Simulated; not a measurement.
**A low-energy model for PmF3 (I4/mmm): bands, U and J**

Wanted: the parameters of a Hubbard-Kanamori model for PmF3 (I4/mmm).

Program: an electronic-structure code. Level of theory: non-magnetic LDA, then constrained RPA, plane waves, PAW. Results are calculated unless marked as measured.

**1. Starting point**

The structure is tetragonal, space group I4/mmm (No. 139). Conventional cell: a = 3.716 Å, b = 3.716 Å, c = 6.503 Å, α = 90.00°, β = 90.00°, γ = 90.00°. Nearest to Pm lie 12 F at 2.47 to 2.63 Å. F has 4 F at 2.47 Å and 4 Pm at 2.47 Å nearest. Nearest to F lie 8 F at 2.47 Å and 4 Pm at 2.63 Å. Farther neighbours and most contacts between anions are not listed.

The cell and positions are those that the Materials Project relaxed with its own functionals (PBE, PBE+U or r2SCAN), kept fixed. Spin-orbit coupling is left out unless a step names it. The default PAW set here is soft_2. Its files were made with PBE.

**2. LDA bands and orbital weights**

This step: DFT, LDA, plane waves, PAW.

input.yaml reads:

```yaml
crystal:
  lattice:
    - [-1.85792219, 1.85792219, 3.25155741]
    - [1.85792219, -1.85792219, 3.25155741]
    - [1.85792219, 1.85792219, -3.25155741]
  atoms:
    - { symbol: Pm, position: [0.0, 0.0, 0.0] }
    - { symbol: F, position: [0.75, 0.25, 0.5] }
    - { symbol: F, position: [0.25, 0.75, 0.5] }
    - { symbol: F, position: [0.5, 0.5, 0.0] }
kpoints:
  mp_grid: { grid: [12, 12, 12] }
  band_path:
    path:
      - [[0.0, 0.0, 0.0], [0.0, 0.0, 0.5], [0.25, 0.25, 0.25], [0.0, 0.5, 0.0], [0.0, 0.0, 0.0], [0.5, 0.5, -0.5], [0.33162293, 0.66837707, -0.33162293]]
      - [[-0.33162293, 0.33162293, 0.33162293], [0.0, 0.0, 0.0]]
      - [[0.0, 0.0, 0.5], [-0.16324587, 0.16324587, 0.5]]
      - [[0.5, 0.5, -0.16324587], [0.5, 0.5, -0.5]]
    npoints: 10
hamiltonian:
  xc: lda
scf:
  occupations: { method: gaussian, width: 0.08 }
  n_extra_bands: 21
  max_iter: 150
output:
  eigenvalues: true
  forces: true
  stress: true
  fatbands: true
  write_density: true
  write_potential: true
  elf: true
  volumetric_format: npy
```

On the command line:

```sh
$ dft run input.yaml --threads 4 --pin off --max-ram 9216MiB --backend cpu --events-out ev --progress --plain --runs-dir out
```

Numbers of over 12 decimals in the logs are rounded to 6 here.

The log of the run:

```text
Warning: Pm: the frozen core of the record relaxes in the run; the density that this induces, of no net charge, counts in the energy, the forces and the stress and is in none of the fields that output.write_density writes, but for the moments of the core's response to a field; where the core is relaxed in the converged state, core_induced_density.tsv beside their files holds, by atom and radius, the spherical part of it alone, to first order, the core's and, with some records, what their partial waves miss of the valence's (output.write_density, Limitations, says what it leaves out); compare the fields only with those of runs on the same records
Pm: projections on atomic orbitals take those of the free atom [Kr 4d10] 4f5 5s2 5p6 5d0 6s2, of charge +0.00 (hamiltonian.pseudopotentials.projection_atoms); the dataset's partial waves leave at most 2.4e-5 of an orbital's norm unspanned inside its sphere
scf.n_extra_bands = 21 over 18 filled bands (N_el = 36.0): the run solves 39 bands
Engine: dft, aarch64-unknown-linux-gnu
Pseudopotentials: kind: paw
Pseudopotential: Pm, paw, valence charge 15, recommended cutoff 590 eV (normal), Pm.paw
Pseudopotential: F, paw, valence charge 7, recommended cutoff 420 eV (normal), F.paw
Functional definition: SPW92
  exchange = slater_x
  correlation = pw_c
Crystal: 4 atoms, lattice volume = 44.896 Å³
Basis set: ecut = 590 eV, 1477 PW (Γ)
Bands: 39, of which v1, the nominal top of the filled ones, is band 18 counted from 1 (17 counted from 0)
Symmetry: 16 space group operations
Space group: I4/mmm (ITA 139), of the structure as read, at distance tolerance 3.6e-5 Å
k-points: 163 of 1728
Non-local potential: Pm, projectors of the file, l = 0: 3, l = 1: 3, l = 2: 3, l = 3: 4
Non-local potential: F, projectors of the file, l = 0: 2, l = 1: 2, l = 2: 1
PAW form: soft (Blöchl's): semilocal exchange-correlation on the pseudo side does not see the compensation charge
PAW frozen core: Pm, as the file was generated: its core relaxes under this functional
PAW frozen core: F, regenerated for the run's functional, and the local potential with it (the file was generated under x = pbe(κ = 0.804, μ = 0.219515), c = pbe(β = 0.066725))
PAW one-centre angular grid: Pm, 590 points (default); XC on 64 Gauss nodes
PAW one-centre angular grid: F, 110 points (default); XC on 64 Gauss nodes
Initial density: superposition of atomic densities (chi_scale 0.1, normalization cell)
Initial wavefunctions: pseudopotential atomic-orbital guess
Functional: x = slater, c = lda
SCF iter   1: F=—  HF=-9968.905725 eV  |F-HF|=—  |Δ(HF+E_count)|=         —  Δρ=1.81e-1  dr2=6.28e0  ethr=3.10e-3  ⟨swp⟩=5.1  Hψ=23942  notcnv=0  defer=808
preconditioner: auto → Kerker (q_TF=auto, 2.630 Å⁻¹)  [metal: Δε(μ)=0.001 eV  Ē_g=22.110 eV  σ=0.080 eV  W_gap=0.00  n_scr=14 (ndim 8)  ℏωp=32.3 eV  f_vac=0.000  D(μ)=48.59/eV (n_scr^D=2082)]
SCF iter   2: F=—  HF=-9967.549449 eV  |F-HF|=—  |Δ(HF+E_count)|=    1.36e0  Δρ=2.40e-1  dr2=3.73e0  ethr=3.10e-3  ⟨swp⟩=2.0  Hψ=12093  notcnv=0  defer=1680
SCF iter   3: F=—  HF=-9969.748317 eV  |F-HF|=—  |Δ(HF+E_count)|=    2.20e0  Δρ=5.14e-1  dr2=1.54e1  ethr=3.10e-3  ⟨swp⟩=2.0  Hψ=8941  notcnv=0  defer=1688  recentre
SCF iter   4: F=—  HF=-9967.376377 eV  |F-HF|=—  |Δ(HF+E_count)|=    2.37e0  Δρ=2.48e-1  dr2=3.53e0  ethr=3.10e-3  ⟨swp⟩=2.0  Hψ=8991  notcnv=0  defer=1908
SCF iter   5: F=—  HF=-9967.244535 eV  |F-HF|=—  |Δ(HF+E_count)|=   1.32e-1  Δρ=2.16e-1  dr2=2.14e0  ethr=3.10e-3  ⟨swp⟩=1.7  Hψ=4981  notcnv=0  defer=1908
SCF iter   6: F=—  HF=-9967.176369 eV  |F-HF|=—  |Δ(HF+E_count)|=   6.82e-2  Δρ=1.44e-1  dr2=1.20e0  ethr=3.10e-3  ⟨swp⟩=1.0  Hψ=4608  notcnv=0  defer=1908
SCF iter   7: F=—  HF=-9967.129429 eV  |F-HF|=—  |Δ(HF+E_count)|=   4.69e-2  Δρ=2.69e-2  dr2=3.57e-2  ethr=3.10e-3  ⟨swp⟩=1.3  Hψ=6946  notcnv=0  defer=1715
SCF iter   8: F=—  HF=-9967.240496 eV  |F-HF|=—  |Δ(HF+E_count)|=   1.11e-1  Δρ=2.30e-1  dr2=2.91e0  ethr=9.93e-5  ⟨swp⟩=1.2  Hψ=5462  notcnv=0  defer=1685
SCF iter   9: F=—  HF=-9967.214834 eV  |F-HF|=—  |Δ(HF+E_count)|=   2.57e-2  Δρ=2.03e-1  dr2=2.37e0  ethr=9.93e-5  ⟨swp⟩=1.0  Hψ=4672  notcnv=0  defer=1685
SCF iter  10: F=—  HF=-9967.140539 eV  |F-HF|=—  |Δ(HF+E_count)|=   7.43e-2  Δρ=9.07e-2  dr2=4.11e-1  ethr=9.93e-5  ⟨swp⟩=1.4  Hψ=4765  notcnv=0  defer=1685
SCF iter  11: F=—  HF=-9967.127550 eV  |F-HF|=—  |Δ(HF+E_count)|=   1.30e-2  Δρ=2.64e-2  dr2=1.76e-2  ethr=9.93e-5  ⟨swp⟩=1.0  Hψ=4726  notcnv=0  defer=1685
SCF iter  12: F=—  HF=-9967.126477 eV  |F-HF|=—  |Δ(HF+E_count)|=   1.07e-3  Δρ=1.20e-2  dr2=8.34e-3  ethr=4.88e-5  ⟨swp⟩=1.0  Hψ=4672  notcnv=0  defer=1685
SCF iter  13: F=—  HF=-9967.126261 eV  |F-HF|=—  |Δ(HF+E_count)|=   2.16e-4  Δρ=2.08e-3  dr2=1.41e-4  ethr=2.32e-5  ⟨swp⟩=1.0  Hψ=4708  notcnv=0  defer=1685
SCF iter  14: F=—  HF=-9967.126255 eV  |F-HF|=—  |Δ(HF+E_count)|=   6.37e-6  Δρ=1.86e-3  dr2=1.63e-4  ethr=3.93e-7  ⟨swp⟩=1.0  Hψ=4708  notcnv=0  defer=1685
SCF iter  15: F=—  HF=-9967.126250 eV  |F-HF|=—  |Δ(HF+E_count)|=   4.82e-6  Δρ=9.83e-4  dr2=4.54e-5  ethr=3.93e-7  ⟨swp⟩=1.0  Hψ=4672  notcnv=0  defer=1685
SCF iter  16: F=—  HF=-9967.126250 eV  |F-HF|=—  |Δ(HF+E_count)|=   1.31e-7  Δρ=2.40e-4  dr2=3.58e-6  ethr=1.26e-7  ⟨swp⟩=1.0  Hψ=4690  notcnv=0  defer=1685
SCF iter  17: F=—  HF=-9967.126250 eV  |F-HF|=—  |Δ(HF+E_count)|=   1.13e-7  Δρ=2.01e-4  dr2=2.25e-6  ethr=9.96e-9  ⟨swp⟩=1.0  Hψ=4672  notcnv=0  defer=1685
SCF iter  18: F=—  HF=-9967.126250 eV  |F-HF|=—  |Δ(HF+E_count)|=   6.18e-8  Δρ=7.61e-5  dr2=2.95e-7  ethr=6.24e-9  ⟨swp⟩=1.0  Hψ=4690  notcnv=0  defer=1685
SCF iter  19: F=-9967.126250 eV  HF=-9967.126250 eV  |F-HF|=2.83e-8  |Δ(HF+E_count)|=   1.19e-8  Δρ=2.82e-5  dr2=3.76e-8  ethr=2.78e-10  ⟨swp⟩=12.2  Hψ=45537  notcnv=0
SCF 1 converged in 19 iterations: F = -9967.126250 eV  dr2 = 3.76e-8
  greatest PAW one-centre occupation: 0.967 electrons in one spin orbital (limit 2), on the Pm atom at site 0 (counted from 0), in its partial waves of l = 0
NSCF: frozen V_eff on 94 k-points
SCF converged after 19 iterations
Free energy (F): -9967.126250 eV
Harris-Foulkes:  -9967.126250 eV  (|F-HF|=2.83e-8)
Internal energy: -9966.956593 eV  (E = F + TS)
E sigma→0 (E₀):  -9967.041422 eV
Entropy (-TS):   -0.169656 eV (-42.414 meV/atom)
Fermi energy:    11.461044 eV
--- Per-component energies (eV) ---
  E_band       = 8.700018
  E_kinetic    = 954.667327
  E_local      = -2358.254050  (includes V_loc(G=0)·N_el)
  E_nonlocal   = 729.328145
  E_hartree    = 795.575464
  E_xc         = -788.567602
  E_vxc        = -504.032487  (∫ρ·V_xc dr)
  E_paw        = -6065.878562  (= ΣΔE_a, less E_core_relax)
  E_vpaw       = -404.160415  (= ΣTr[D̂ρ^β], less what the cores' own moments, if any, meet on the grid)
  E_core_relax = -0.024442  (the energy of the cores' relaxation)
  E_aug_tail   = -0.000243  (compensation charges beyond the density's cutoff)
  E_ewald      = -3234.142386
  E_core_change = 0.339755  (= ΣΔE_core)
  E_smearing   = -0.169656  (= −TS)
  E_closure    = -0.000000  (closes the sum)
  Σ components = -9967.126250   (vs F -9967.126250, Δ=0.00e0)
--- Forces (eV/Å), atoms counted from 1 ---
  atom   1  Pm    -0.00000000     0.00000000     0.00000000
  atom   2  F      0.00000000    -0.00000000    -0.00000000
  atom   3  F     -0.00000000    -0.00000000     0.00000000
  atom   4  F      0.00000000     0.00000000    -0.00000000
  max |Σ_I F_I| component: 5.20e-18 eV/Å
--- Stress (GPa, compression-positive) ---
       -9.798255      -0.000000      -0.000000
       -0.000000      -9.798255       0.000000
       -0.000000       0.000000      -8.835390
  P = ⅓ Tr σ = -9.4773 GPa (-94.773 kbar)
--- Band table (eV; the first three rows and the last of 163) ---
  k-point 0: bands = [... 14 lower, 8.5592, 8.9518, 11.4628, 11.4637, 11.5372, 11.5372, 11.6228, 11.6834, ... 17 higher]
  k-point 1: bands = [... 14 lower, 8.5481, 8.9178, 11.4638, 11.4680, 11.5214, 11.5262, 11.6126, 11.6356, ... 17 higher]
  k-point 2: bands = [... 14 lower, 8.5153, 8.8397, 11.4687, 11.4818, 11.4839, 11.4992, 11.5535, 11.5851, ... 17 higher]
  k-point 162: bands = [... 14 lower, 8.0355, 8.0751, 11.3942, 11.4560, 11.5944, 11.5944, 11.6944, 11.6944, ... 17 higher]
```

Run time: 12 s. Hardware: 4 threads of Arm Neoverse V2, shared host; peak memory 0.71 GiB.

This step gave:

```yaml
pressure: -9.477 GPa
```

The electronic bands at the labelled points (eV, zero at the Fermi level):

```csv
point,band 15,band 16,band 17,band 18,band 19,band 20,band 21,band 22
Γ,-2.90,-2.51,0.00,0.00,0.08,0.08,0.16,0.22
halfway,-2.99,-2.67,-0.02,0.01,0.02,0.04,0.05,0.09
X,-2.96,-2.47,-0.10,-0.02,0.02,0.06,0.08,0.16
halfway,-3.09,-2.52,-0.09,-0.03,0.01,0.05,0.09,0.16
P,-3.41,-2.58,-0.06,-0.06,0.00,0.05,0.12,0.12
halfway,-3.35,-2.57,-0.07,0.00,0.01,0.02,0.06,0.12
N,-3.45,-2.61,-0.08,-0.03,-0.03,0.04,0.05,0.16
halfway,-3.18,-2.59,-0.01,-0.01,0.04,0.08,0.10,0.14
Γ,-2.90,-2.51,0.00,0.00,0.08,0.08,0.16,0.22
halfway,-3.23,-3.12,-0.03,0.06,0.09,0.11,0.11,0.21
M,-3.43,-3.39,-0.07,-0.01,0.13,0.13,0.23,0.23
halfway,-3.38,-3.12,-0.05,-0.01,0.07,0.11,0.14,0.21
S,-3.24,-2.74,-0.02,-0.02,0.00,0.02,0.06,0.17
jump to S0,-3.24,-2.74,-0.02,-0.02,0.00,0.02,0.06,0.17
halfway,-3.17,-2.63,-0.05,0.00,0.05,0.06,0.10,0.10
Γ,-2.90,-2.51,0.00,0.00,0.08,0.08,0.16,0.22
jump to X,-2.96,-2.47,-0.10,-0.02,0.02,0.06,0.08,0.16
halfway,-3.01,-2.52,-0.08,-0.01,0.02,0.05,0.09,0.14
R,-3.13,-2.66,-0.05,0.00,0.01,0.03,0.06,0.12
jump to G,-3.13,-2.66,-0.05,0.00,0.01,0.03,0.06,0.12
halfway,-3.37,-3.05,-0.03,0.00,0.05,0.05,0.10,0.20
M,-3.43,-3.39,-0.07,-0.01,0.13,0.13,0.23,0.23
```

Of the projections kept (Pm 5d, Pm 4f, F 2p), the largest for each band there; the rest of the weight can lie on other orbitals:

```csv
point,band 15,band 16,band 17,band 18,band 19,band 20,band 21,band 22
Γ,F 2p 0.97,F 2p 0.99,Pm 4f 1.00,Pm 4f 0.97,Pm 4f 0.99,Pm 4f 0.99,Pm 4f 0.94,Pm 4f 0.92
X,F 2p 0.92,F 2p 0.98,Pm 4f 0.99,Pm 4f 0.98,Pm 4f 0.99,Pm 4f 0.96,Pm 4f 0.97,Pm 4f 0.94
P,F 2p 0.92,F 2p 0.99,Pm 4f 0.99,Pm 4f 0.99,Pm 4f 1.00,Pm 4f 0.97,Pm 4f 0.95,Pm 4f 0.95
N,F 2p 0.92,F 2p 0.98,Pm 4f 0.99,Pm 4f 1.00,Pm 4f 0.98,Pm 4f 0.97,Pm 4f 1.00,Pm 4f 0.95
Γ,F 2p 0.97,F 2p 0.99,Pm 4f 1.00,Pm 4f 0.97,Pm 4f 0.99,Pm 4f 0.99,Pm 4f 0.94,Pm 4f 0.92
M,F 2p 0.91,F 2p 0.98,Pm 4f 1.00,Pm 4f 0.99,Pm 4f 0.96,Pm 4f 0.96,Pm 4f 0.91,Pm 4f 0.91
```

ELF in the ac plane of the conventional cell at fractional y = 0.000, with atoms of Pm and F within 0.2 Å of it. It is the smooth field of the valence electrons, not physical close to the nuclei.

Ten even steps from '0' (0.02) to '9' (0.80), each cell a mean:
```
13674000016852
55652122113665
87531366521467
65214899972135
21027998995101
00048986897200
00037987996100
21015899973012
76201588741146
99720134211489
89951000002799
68972000004897
79962000003898
99841122101599
98411366520268
43114799962013
00027998995100
00048976897200
00038987996200
43115999984124
87422588742257
66641133212566
23673000015753
02785100027851
```
Columns run along a (3.7 Å), rows up along c (6.5 Å), edges of the conventional cell, whose origin can differ from the input's. Atoms in or near the plane, at fractional coordinates: Pm at (0.00, 0.00), F at (0.50, 0.75), F at (0.50, 0.25), F at (0.00, 0.50).

Valence density in the ac plane of the conventional cell at fractional y = 0.000, with atoms of Pm and F within 0.2 Å of it. It is the smooth field of the valence electrons, not physical close to the nuclei.

Ten even steps from '0' (0 e/Å³) to '9' (13 e/Å³), each cell a mean:
```
73210000000125
32100000000012
11000000000001
00000011100000
00000145310000
00000379610000
00000267410000
00000123100000
00000000000000
11000000000001
53100000000014
96100000000037
74100000000026
31000000000012
00000000000000
00000011100000
00000145310000
00000379610000
00000267410000
00000123100000
10000000000000
21100000000012
52100000000123
95210000000137
```
Columns run along a (3.7 Å), rows up along c (6.5 Å), edges of the conventional cell, whose origin can differ from the input's. Atoms in or near the plane, at fractional coordinates: Pm at (0.00, 0.00), F at (0.50, 0.75), F at (0.50, 0.25), F at (0.00, 0.50).

(Continued in part 2 of 2.)

[Paths, hosts, dates, memory and timing lines, banners, echoed tables and standing remarks are left out of the program output.]

[Logs are printed without paths, hosts, clocks, repeated set-up lines and the standing remarks that a program may print on its own settings, such as how far it seeks lower states.]

[Runs of the session that timed out or met a known fault of the program may be left out.]

[Hosts, paths, dates, database ids (printed as entryN), source tags and the programs' standing remarks are cut or masked in the printed files.]
